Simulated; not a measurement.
Records of electronic-structure calculations. Some values are withheld and marked by numbers in brackets.

## Rh wire along [110], 19 atoms a period: bands along the axis

The cell holds 19 atoms: 19 Rh. Its edges and angles: a = 14.460 Å, b = 17.633 Å, c = 2.657 Å, α = 90.0°, β = 90.0°, γ = 90.0°. Vacuum lies along a and b. The structure's axis is c.

* method: DFT PBE, plane waves, PAW; relaxation of a wire's period; PAW set soft_1 (and 1 further level or step)
* program: unnamed code
* settings of one run: cutoff 420 eV, 1×1×30 k-mesh, Fermi-Dirac occupations, smearing width 0.05 eV, PAW set soft 1
* cost: 2 runs, 6.8 min in all on 4 threads of Arm Neoverse V2, shared host (the runs of this entry)
* notes: Values taken over the cell’s volume include its vacuum.
* cell length, PBE: 2.657 Å
* ballistic conductance by band crossings, a lower bound, PBE: [1]

Fill in the bracketed values.

[1] ballistic conductance by band crossings, a lower bound, PBE (Rh wire along [110], 19 atoms a period): 22 G₀. Under PBE the cell's length is 2.66 Å, and the bands cross the Fermi level 22 times between Γ and Z, which gives a perfect wire at least 22 G₀ (opposite crossings within one step of the path cancel in such a count).

[Hosts, paths, dates, database ids (printed as entryN), source tags and the programs' standing remarks are cut or masked in the printed files.]
